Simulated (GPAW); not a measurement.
# How the Hubbard U moves the magnetism of MnCl2 monolayer

How far do the magnetic results of MnCl2 monolayer hang on the Hubbard U?

Program: GPAW 26.7.0. Level of theory: PBE with several values of U; plane waves with GPAW's PAW setups, scalar-relativistic. Results are calculated unless marked as measured.

## Step 1: Set-up

The cell holds 3 atoms: 1 Mn and 2 Cl. Cell: a = 3.686 Å, b = 3.686 Å, c = 17.912 Å, α = 90.0°, β = 90.0°, γ = 120.0°. It derives from MnCl2. one layer cut from the bulk crystal, unrelaxed, 15 A of vacuum. Vacuum lies along c.

## Step 2: Rung 1 (no U), start ferro +

Each rung takes a larger U, to see how far the results hang on a number that is chosen.

The input, order1.py:

```python
import json
import numpy as np
from ase import Atoms
from ase.parallel import paropen, parprint
from gpaw import GPAW

atoms = Atoms(['Mn', 'Cl', 'Cl'],
    cell=[[3.686, 0.0, 0.0],
         [-1.843, 3.19217, 0.0],
         [0.0, 0.0, 17.911667]],
    scaled_positions=[[0.0, 0.0, 0.5],
         [0.666667, 0.333333, 0.581278],
         [0.333333, 0.666667, 0.418722]],
    pbc=True,
    magmoms=[4.5, 0.0, 0.0])
atoms.calc = GPAW(mode={'name': 'pw', 'ecut': 550},
    xc='PBE',
    kpts={'size': (6, 6, 1), 'gamma': True},
    occupations={'name': 'fermi-dirac', 'width': 0.05},
    convergence={'density': 1e-05, 'energy': 1e-05},
    maxiter=200,
    symmetry={'tolerance': 1e-4},
    txt='order1.txt')
e = atoms.get_potential_energy(force_consistent=True)
res = {'free_energy': e, 'energy_sigma0': atoms.get_potential_energy(), 'fermi_energy': atoms.calc.get_fermi_level()}
res['moments'] = atoms.get_magnetic_moments().tolist()
res['total'] = atoms.get_magnetic_moment()
parprint('site moments (muB):', np.round(res['moments'], 3))
parprint(f"total moment: {res['total']:.3f} muB")
parprint(f'free energy: {e:.6f} eV')
atoms.calc.write('order1.gpw')
with paropen('results.json', 'w') as f:
    json.dump(res, f)
```

Run with:

```sh
$ OMP_NUM_THREADS=1 mpirun -n 2 gpaw python order1.py > order1.log
```

Numbers of over 12 decimals in the logs are rounded to 6 here.

Output:

```text
site moments (muB): [4.367 0.068 0.068]
total moment: 5.000 muB
free energy: -16.439340 eV

--- order1.txt ---
Input parameters:
  mode=PW(ecut=550),
  convergence={'density': 1e-05, 'energy': 1e-05},
  kpts=MonkhorstPack(size=(6, 6, 1), gamma=True),
  maxiter=200,
  occupations=Occupations(name='fermi-dirac', width=0.05),
  symmetry=Symmetry(tolerance=0.0001),
  xc=XC(name='PBE')

Diagonalizing LCAO Hamiltonian
Converting LCAO to pw mode

            Cl

       Mnl

Atoms  # Å, Bohr magnetons
|   | symbol |         x |        y |         z |    initial magnetic moments |
|---|--------|-----------|----------|-----------|-----------------------------|
| 0 |     Mn |  0.000000 | 0.000000 |  8.955834 | ( 0.0000,  0.0000,  4.5000) |
| 1 |     Cl |  1.843002 | 1.064056 | 10.411658 | ( 0.0000,  0.0000,  0.0000) |
| 2 |     Cl | -0.000002 | 2.128114 |  7.500009 | ( 0.0000,  0.0000,  0.0000) |

Unit cell  # Å
| periodic |         x |        y |         z |   lengths |     angles |
|----------|-----------|----------|-----------|-----------|------------|
|      yes |  3.686000 | 0.000000 |  0.000000 |  3.686000 |  90.000000 |
|      yes | -1.843000 | 3.192170 |  0.000000 |  3.686000 |  90.000000 |
|      yes |  0.000000 | 0.000000 | 17.911667 | 17.911667 | 119.999997 |

Number of symmetries: 12

BZ-sampling:
  Number of BZ points: 36
  Number of IBZ points: 7

  Monkhorst-Pack size: [6, 6, 1]
  Monkhorst-Pack shift: [0.083333, 0.083333, 0.0]

Plane wave coefficients: 6207
Cutoff: 550.0 eV

Spin-components: 2 (collinear spins)
Bands:           21
Projectors:      16
Spin-degeneracy: 1
Datatype:        complex128

Parallelization:
  kpt:    2
  domain: 1
  band:   1

Density:
  Valence electrons: 29.0
  Components: 2
  Grid points: [20 20 98]
  Charge: 0.0  # |e|

Potential:
  Grid points: [20 20 98]

[... setups left out ...]
Reference energy: -56623.986864  # eV

eigensolver:
  PPCG
  Converge bands: occupied
  niter=2

density mixing:
  MSR1-Mixer
  Pratt-step length: 0.05
  Maximum mixing coefficient: 0.75
  Old densities: 10
  SVD Regularization: 0.005
  Good broyden scale: 1.0
  Trust region scale: 1.0
  Backstep threshold: 4.0
  History deletion threshold: 6.0
  Fourier metric: weight=20.0, sigma=0.015

occupation numbers:
  Fermi-Dirac:
    width: 0.0500  # eV

poisson solver:
  ecut: 4400.0  # eV

xc functional:
  name: PBE with 2 nearest neighbor stencil

convergence criteria:
- Maximum integral of absolute [dens]ity change: 1e-05 electrons / valence electron
- Maximum [total energy] change in last 3 cyles: 1e-05 eV / valence electron
- Maximum integral of absolute [eigenst]ate change: 4e-08 eV^2 / valence electron
maximum number of iterations: 200

SCF iterations
|iter     |      energy | eigst |  dens |  magmom |
|---------|-------------|-------|-------|---------|
|iter:   1|       0s |  -16.482747 | +0.01 |       |  +4.5023|
|iter:   2|       2s |  -16.483802 | -1.33 | -1.15 |  +4.5272|
|iter:   3|       5s |  -16.442480 | -1.44 | -1.18 |  +4.8619|
|iter:   4|       7s |  -16.444514 | -1.77 | -1.71 |  +4.9305|
|iter:   5|       9s |  -16.437854 | -2.33 | -1.87 |  +4.9652|
|iter:   6|      11s |  -16.439166 | -2.90 | -2.25 |  +4.9973|
|iter:   7|      14s |  -16.439297 | -3.36 | -2.81 |  +5.0030|
|iter:   8|      16s |  -16.439327c| -3.74 | -3.30 |  +5.0002|
|iter:   9|      18s |  -16.439333c| -4.05 | -4.02 |  +5.0000|
|iter:  10|      20s |  -16.439336c| -4.33 | -4.36 |  +5.0000|
|iter:  11|      23s |  -16.439338c| -4.63 | -4.95 |  +5.0000|
|iter:  12|      25s |  -16.439339c| -5.01 | -5.39c|  +5.0000|
|iter:  13|      27s |  -16.439339c| -5.36 | -5.63c|  +5.0000|
|iter:  14|      29s |  -16.439339c| -5.71 | -5.34c|  +5.0000|
|iter:  15|      32s |  -16.439339c| -5.95 | -5.95c|  +5.0000|
|iter:  16|      34s |  -16.439340c| -6.26 | -5.94c|  +5.0000|
|iter:  17|      36s |  -16.439340c| -6.50 | -5.98c|  +5.0000|
|iter:  18|      38s |  -16.439340c| -6.75 | -6.02c|  +5.0000|
|iter:  19|      40s |  -16.439340c| -6.97 | -6.28c|  +5.0000|
|iter:  20|      42s |  -16.439340c| -7.23 | -6.32c|  +5.0000|
|iter:  21|      44s |  -16.439340c| -7.40c| -6.52c|  +5.0000|

Converged in 21 steps
Energy contributions relative to reference atoms: (reference = -56623.986864)

Energy contributions:
  Kinetic:          18.931851
  Coulomb:         -16.830099
  Zero:              0.154201
  External:          0.000000
  Xc:              -18.695293
  Entropy:          -0.000000
  Spinorbit:         0.000000
  ----------------------------
  Free energy:     -16.439340
  Extrapolated:    -16.439340

dipole moment: (-4.031447, -6.982672, 0.000019)  # |e|*Ang

Total magnetic moment: (0.000000, 0.000000, 5.000000)

Local magnetic moments
|        x |        y |        z |
|----------|----------|----------|
| 0.000000 | 0.000000 | 4.366899 |  # Mn   0
| 0.000000 | 0.000000 | 0.068163 |  # Cl   1
| 0.000000 | 0.000000 | 0.068163 |  # Cl   2

Fermi level: -2.541
Eigenvalues  # (at kpt = [0.000, 0.000, 0.000])
| band index |      eig [eV] | occ [0-1] |      eig [eV] | occ [0-1] |
|------------|---------------|-----------|---------------|-----------|
|          0 |       -84.254 |     1.000 |       -79.321 |     1.000 |
|        ... |               |           |               |           |
|          7 |        -7.170 |     1.000 |        -6.083 |     1.000 |
|          8 |        -7.170 |     1.000 |        -6.083 |     1.000 |
|          9 |        -5.779 |     1.000 |        -5.654 |     1.000 |
|         10 |        -5.445 |     1.000 |        -5.255 |     1.000 |
|         11 |        -5.444 |     1.000 |        -5.255 |     1.000 |
|         12 |        -5.392 |     1.000 |        -1.261 |     0.000 |
|         13 |        -5.392 |     1.000 |        -1.259 |     0.000 |
|         14 |        -5.068 |     1.000 |        -1.079 |     0.000 |
|         15 |        -3.470 |     1.000 |        -0.324 |     0.000 |
|         16 |        -3.470 |     1.000 |        -0.324 |     0.000 |
|         17 |         0.133 |     0.000 |         0.897 |     0.000 |
|         18 |         1.751 |     0.000 |         2.202 |     0.000 |
|         19 |         2.715 |     0.000 |         2.827 |     0.000 |
|         20 |         2.779 |     0.000 |         2.948 |     0.000 |

Gap: 1.836 eV
Transition (v -> c):
  (s=0, k=0, n=16, [0.00, 0.00, 0.00]) -> (s=1, k=6, n=12, [0.50, 0.50, 0.00])
Direct/indirect transitions are different
Direct gap: 1.905 eV
Transition at: (s=0->1, k=6, n=16, [0.50, 0.50, 0.00])
```

The job ended after 50 s (2 MPI ranks of Arm Neoverse N1, shared host; peak memory 0.55 GiB).

Spin moment in the augmentation sphere by atom:

```
atom  spin moment in the augmentation sphere (μB)
 Mn1                                         4.37
 Cl2                                         0.07
 Cl3                                         0.07
```

Read from the output:

| Item | Value |
| --- | --- |
| magnetization | 5 μB |
| final state | ferromagnetic |

After 21 cycles the largest moment stands at 4.37 μB.

## Step 3: Rung 1 (no U), start antiferro q=(0,1/2,0) +-

The second start gives the energy difference between the two end states, the quantity that is followed up the ladder. Its q is in fractions of the reciprocal vectors of the first run's cell.

The input, order2.py:

```python
import json
import numpy as np
from ase import Atoms
from ase.parallel import paropen, parprint
from gpaw import GPAW

atoms = Atoms(['Mn', 'Mn', 'Cl', 'Cl', 'Cl', 'Cl'],
    cell=[[3.686, 0.0, 0.0],
         [-3.686, 6.38434, 0.0],
         [0.0, 0.0, 17.911667]],
    scaled_positions=[[0.0, 0.0, 0.5],
         [0.0, 0.5, 0.5],
         [0.666667, 0.1666665, 0.581278],
         [0.666667, 0.6666665, 0.581278],
         [0.333333, 0.3333335, 0.418722],
         [0.333333, 0.8333335, 0.418722]],
    pbc=True,
    magmoms=[4.5, -4.5, 0.0, 0.0, 0.0, 0.0])
atoms.calc = GPAW(mode={'name': 'pw', 'ecut': 550},
    xc='PBE',
    kpts={'size': (6, 3, 1), 'gamma': True},
    occupations={'name': 'fermi-dirac', 'width': 0.05},
    convergence={'density': 1e-05, 'energy': 1e-05},
    maxiter=200,
    symmetry={'tolerance': 1e-4},
    txt='order2.txt')
e = atoms.get_potential_energy(force_consistent=True)
res = {'free_energy': e, 'energy_sigma0': atoms.get_potential_energy(), 'fermi_energy': atoms.calc.get_fermi_level()}
res['moments'] = atoms.get_magnetic_moments().tolist()
res['total'] = atoms.get_magnetic_moment()
parprint('site moments (muB):', np.round(res['moments'], 3))
parprint(f"total moment: {res['total']:.3f} muB")
parprint(f'free energy: {e:.6f} eV')
atoms.calc.write('order2.gpw')
with paropen('results.json', 'w') as f:
    json.dump(res, f)
```

Run with:

```sh
$ OMP_NUM_THREADS=1 mpirun -n 2 gpaw python order2.py > order2.log
```

Output:

```text
site moments (muB): [ 4.348 -4.348  0.022 -0.022 -0.022  0.022]
total moment: 0.000 muB
free energy: -32.910653 eV

--- order2.txt ---
Input parameters:
  mode=PW(ecut=550),
  convergence={'density': 1e-05, 'energy': 1e-05},
  kpts=MonkhorstPack(size=(6, 3, 1), gamma=True),
  maxiter=200,
  occupations=Occupations(name='fermi-dirac', width=0.05),
  symmetry=Symmetry(tolerance=0.0001),
  xc=XC(name='PBE')

Diagonalizing LCAO Hamiltonian
Converting LCAO to pw mode

               Cl

                 Cl
         MnCl

            Mnl

Atoms  # Å, Bohr magnetons
|   | symbol |         x |        y |         z |    initial magnetic moments |
|---|--------|-----------|----------|-----------|-----------------------------|
| 0 |     Mn |  0.000000 | 0.000000 |  8.955834 | ( 0.0000,  0.0000,  4.5000) |
| 1 |     Mn | -1.843000 | 3.192170 |  8.955834 | ( 0.0000,  0.0000, -4.5000) |
| 2 |     Cl |  1.843002 | 1.064056 | 10.411658 | ( 0.0000,  0.0000,  0.0000) |
| 3 |     Cl |  0.000002 | 4.256226 | 10.411658 | ( 0.0000,  0.0000,  0.0000) |
| 4 |     Cl | -0.000002 | 2.128114 |  7.500009 | ( 0.0000,  0.0000,  0.0000) |
| 5 |     Cl | -1.843002 | 5.320284 |  7.500009 | ( 0.0000,  0.0000,  0.0000) |

Number of symmetries: 2

BZ-sampling:
  Number of BZ points: 18
  Number of IBZ points: 10

  Monkhorst-Pack size: [6, 3, 1]
  Monkhorst-Pack shift: [0.083333, 0.0, 0.0]

Plane wave coefficients: 12400
Cutoff: 550.0 eV

Spin-components: 2 (collinear spins)
Bands:           39
Projectors:      32
Spin-degeneracy: 1
Datatype:        complex128

Parallelization:
  kpt:    2
  domain: 1
  band:   1

Density:
[...]
Zero:              0.310666
  External:          0.000000
  Xc:              -37.192259
  Entropy:          -0.000000
  Spinorbit:         0.000000
  ----------------------------
  Free energy:     -32.910653
  Extrapolated:    -32.910653

dipole moment: (-8.064709, -13.968472, 0.000042)  # |e|*Ang

Total magnetic moment: (0.000000, 0.000000, 0.000000)

Local magnetic moments
|        x |        y |         z |
|----------|----------|-----------|
| 0.000000 | 0.000000 |  4.347714 |  # Mn   0
| 0.000000 | 0.000000 | -4.347714 |  # Mn   1
| 0.000000 | 0.000000 |  0.021844 |  # Cl   2
| 0.000000 | 0.000000 | -0.021844 |  # Cl   3
| 0.000000 | 0.000000 | -0.021844 |  # Cl   4
| 0.000000 | 0.000000 |  0.021844 |  # Cl   5

Fermi level: -2.472
Eigenvalues  # (at kpt = [0.000, 0.000, 0.000])
| band index |      eig [eV] | occ [0-1] |      eig [eV] | occ [0-1] |
|------------|---------------|-----------|---------------|-----------|
|          0 |       -84.265 |     1.000 |       -84.265 |     1.000 |
|        ... |               |           |               |           |
|         21 |        -5.718 |     1.000 |        -5.718 |     1.000 |
|         22 |        -5.392 |     1.000 |        -5.392 |     1.000 |
|         23 |        -5.324 |     1.000 |        -5.324 |     1.000 |
|         24 |        -5.322 |     1.000 |        -5.322 |     1.000 |
[...]
|         34 |         0.413 |     0.000 |         0.413 |     0.000 |
|         35 |         1.930 |     0.000 |         1.930 |     0.000 |
|         36 |         1.959 |     0.000 |         1.959 |     0.000 |
|        ... |               |           |               |           |
|         38 |         2.790 |     0.000 |         2.790 |     0.000 |

Gap: 2.091 eV
Transition (v -> c):
  (s=1, k=0, n=28, [0.00, 0.00, 0.00]) -> (s=1, k=1, n=29, [0.00, 0.33, 0.00])
Direct/indirect transitions are different
Direct gap: 2.100 eV
Transition at: (s=1, k=0, n=28, [0.00, 0.00, 0.00])

[key lines of the parts left out:]
Converged in 24 steps
```

Wall time 5.1 min (2 MPI ranks); peak memory 0.94 GiB; 10 min of CPU time.

Spin moment in the augmentation sphere by atom:

```
atom  spin moment in the augmentation sphere (μB)
 Mn1                                         4.35
 Mn2                                        -4.35
 Cl3                                         0.02
 Cl4                                        -0.02
 Cl5                                        -0.02
 Cl6                                         0.02
```

This step gave:

```yaml
magnetization: 0 μB
final_state: antiferromagnetic
```

This start lies -16.0 meV a seeded atom from the first; its largest moment is 4.35 μB.

## Step 4: Rung 2 (U = 1.5 eV on Mn d), start ferro +

order1.py is the script of step 2 with these lines changed:

```diff
@@ -21,2 +21,3 @@
     maxiter=200,
+    setups={'Mn': ':d,1.5'},
     symmetry={'tolerance': 1e-4},
```

Run with:

```sh
$ OMP_NUM_THREADS=1 mpirun -n 2 gpaw python order1.py > order1.log
```

Output:

```text
site moments (muB): [4.438 0.056 0.056]
total moment: 5.000 muB
free energy: -16.337294 eV

--- order1.txt ---
Input parameters:
  mode=PW(ecut=550),
  convergence={'density': 1e-05, 'energy': 1e-05},
  kpts=MonkhorstPack(size=(6, 6, 1), gamma=True),
  maxiter=200,
  occupations=Occupations(name='fermi-dirac', width=0.05),
  setups={'Mn': ':d,1.5'},
  symmetry=Symmetry(tolerance=0.0001),
  xc=XC(name='PBE')

[...]
|         18 |         1.749 |     0.000 |         2.189 |     0.000 |
|         19 |         2.727 |     0.000 |         2.837 |     0.000 |
|         20 |         2.791 |     0.000 |         2.942 |     0.000 |

Gap: 2.795 eV
Transition (v -> c):
  (s=0, k=0, n=16, [0.00, 0.00, 0.00]) -> (s=1, k=6, n=12, [0.50, 0.50, 0.00])
Direct/indirect transitions are different
Direct gap: 2.895 eV
Transition at: (s=0->1, k=6, n=16, [0.50, 0.50, 0.00])

[key lines of the parts left out:]
Free energy:     -16.337294
Converged in 20 steps
dipole moment: (-4.023440, -6.968803, 0.000019)  # |e|*Ang
Fermi level: -2.580
```

The job ended after 47 s (2 MPI ranks; peak memory 0.53 GiB; 95 s of CPU time).

Numbers from this step:

* magnetization: 5 μB
* final state: ferromagnetic
* largest moment: 4.438 μB

The largest moment moves by +0.07 μB from rung 1, at 0.95 times its CPU time.

## Step 5: Rung 2 (U = 1.5 eV on Mn d), start antiferro q=(0,1/2,0) +-

order2.py is the script of step 3 with these lines changed:

```diff
@@ -24,2 +24,3 @@
     maxiter=200,
+    setups={'Mn': ':d,1.5'},
     symmetry={'tolerance': 1e-4},
```

Run with:

```sh
$ OMP_NUM_THREADS=1 mpirun -n 2 gpaw python order2.py > order2.log
```

Output:

```text
site moments (muB): [ 4.427 -4.427  0.018 -0.018 -0.018  0.018]
total moment: -0.000 muB
free energy: -32.690234 eV

--- order2.txt ---
Input parameters:
  mode=PW(ecut=550),
  convergence={'density': 1e-05, 'energy': 1e-05},
  kpts=MonkhorstPack(size=(6, 3, 1), gamma=True),
  maxiter=200,
  occupations=Occupations(name='fermi-dirac', width=0.05),
  setups={'Mn': ':d,1.5'},
  symmetry=Symmetry(tolerance=0.0001),
[...]
|         35 |         1.926 |     0.000 |         1.926 |     0.000 |
|         36 |         1.950 |     0.000 |         1.950 |     0.000 |
|        ... |               |           |               |           |
|         38 |         2.800 |     0.000 |         2.800 |     0.000 |

Gap: 3.131 eV
Transition (v -> c):
  (s=1, k=0, n=28, [0.00, 0.00, 0.00]) -> (s=1, k=1, n=29, [0.00, 0.33, 0.00])
Direct/indirect transitions are different
Direct gap: 3.138 eV
Transition at: (s=1, k=0, n=28, [0.00, 0.00, 0.00])

[key lines of the parts left out:]
Free energy:     -32.690234
Converged in 24 steps
dipole moment: (-8.048034, -13.939591, 0.000042)  # |e|*Ang
Fermi level: -2.042
```

Wall time 5.1 min (2 MPI ranks); peak memory 0.95 GiB.

This step gave:

| Property | Result |
| --- | --- |
| magnetization | 0 μB |
| final state | antiferromagnetic |
| largest moment | 4.427 μB |

This start lies -7.8 meV a seeded atom from the first, a change of +8.2 meV since rung 1; its largest moment is 4.43 μB.

## Step 6: Rung 3 (U = 3 eV on Mn d), start ferro +

order1.py is the script of step 4 with these lines changed:

```diff
@@ -21,3 +21,3 @@
     maxiter=200,
-    setups={'Mn': ':d,1.5'},
+    setups={'Mn': ':d,3.0'},
     symmetry={'tolerance': 1e-4},
```

Run with:

```sh
$ OMP_NUM_THREADS=1 mpirun -n 2 gpaw python order1.py > order1.log
```

Output:

```text
site moments (muB): [4.497 0.045 0.045]
total moment: 5.000 muB
free energy: -16.285958 eV

--- order1.txt ---
Input parameters:
  mode=PW(ecut=550),
  convergence={'density': 1e-05, 'energy': 1e-05},
  kpts=MonkhorstPack(size=(6, 6, 1), gamma=True),
  maxiter=200,
  occupations=Occupations(name='fermi-dirac', width=0.05),
  setups={'Mn': ':d,3.0'},
  symmetry=Symmetry(tolerance=0.0001),
  xc=XC(name='PBE')

[...]
|         18 |         1.749 |     0.000 |         2.179 |     0.000 |
|         19 |         2.736 |     0.000 |         2.848 |     0.000 |
|         20 |         2.800 |     0.000 |         2.938 |     0.000 |

Gap: 3.638 eV
Transition (v -> c):
  (s=0, k=0, n=16, [0.00, 0.00, 0.00]) -> (s=1, k=6, n=12, [0.50, 0.50, 0.00])
Direct/indirect transitions are different
Direct gap: 3.759 eV
Transition at: (s=0->1, k=6, n=16, [0.50, 0.50, 0.00])

[key lines of the parts left out:]
Free energy:     -16.285958
Converged in 20 steps
dipole moment: (-4.014775, -6.953795, 0.000019)  # |e|*Ang
Fermi level: -2.640
```

The job ended after 47 s (2 MPI ranks; peak memory 0.53 GiB).

This step gave:

| Item | Value |
| --- | --- |
| magnetization | 5 μB |
| final state | ferromagnetic |
| largest moment | 4.497 μB |

The largest moment moves by +0.06 μB from rung 2, at 1.00 times its CPU time.

## Step 7: Rung 3 (U = 3 eV on Mn d), start antiferro q=(0,1/2,0) +-

order2.py is the script of step 5 with these lines changed:

```diff
@@ -24,3 +24,3 @@
     maxiter=200,
-    setups={'Mn': ':d,1.5'},
+    setups={'Mn': ':d,3.0'},
     symmetry={'tolerance': 1e-4},
```

Run with:

```sh
$ OMP_NUM_THREADS=1 mpirun -n 2 gpaw python order2.py > order2.log
```

Output:

```text
site moments (muB): [ 4.49  -4.49   0.015 -0.015 -0.015  0.015]
total moment: 0.000 muB
free energy: -32.579466 eV

--- order2.txt ---
Input parameters:
  mode=PW(ecut=550),
  convergence={'density': 1e-05, 'energy': 1e-05},
  kpts=MonkhorstPack(size=(6, 3, 1), gamma=True),
  maxiter=200,
  occupations=Occupations(name='fermi-dirac', width=0.05),
  setups={'Mn': ':d,3.0'},
  symmetry=Symmetry(tolerance=0.0001),
[...]
|         35 |         1.935 |     0.000 |         1.935 |     0.000 |
|         36 |         1.944 |     0.000 |         1.944 |     0.000 |
|        ... |               |           |               |           |
|         38 |         2.863 |     0.000 |         2.863 |     0.000 |

Gap: 4.049 eV
Transition (v -> c):
  (s=1, k=0, n=28, [0.00, 0.00, 0.00]) -> (s=1, k=1, n=29, [0.00, 0.33, 0.00])
Direct/indirect transitions are different
Direct gap: 4.049 eV
Transition at: (s=1, k=1, n=28, [0.00, 0.33, 0.00])

[key lines of the parts left out:]
Free energy:     -32.579466
Converged in 24 steps
dipole moment: (-8.030288, -13.908854, 0.000042)  # |e|*Ang
Fermi level: -2.590
```

The job ended after 5.1 min (2 MPI ranks; peak memory 0.94 GiB).

Numbers from this step:

```yaml
magnetization: 0 μB
final_state: antiferromagnetic
largest_moment: 4.490 μB
```

This start lies -3.8 meV a seeded atom from the first, a change of +4.0 meV since rung 2; its largest moment is 4.49 μB.

(Part 1 of 2 ends here.)

[Logs and program files are shortened in this print: banners, set-up blocks, solver, clock and traceback lines can be left out without a mark of their own.]

[Logs are printed without paths, hosts, clocks, repeated set-up lines and the standing remarks that a program may print on its own settings, such as how far it seeks lower states.]

[Hosts, paths, dates, database ids (printed as entryN), source tags and the programs' standing remarks are cut or masked in the printed files.]

[Where a cell is said to come from a database of computed structures, the database is the Materials Project.]
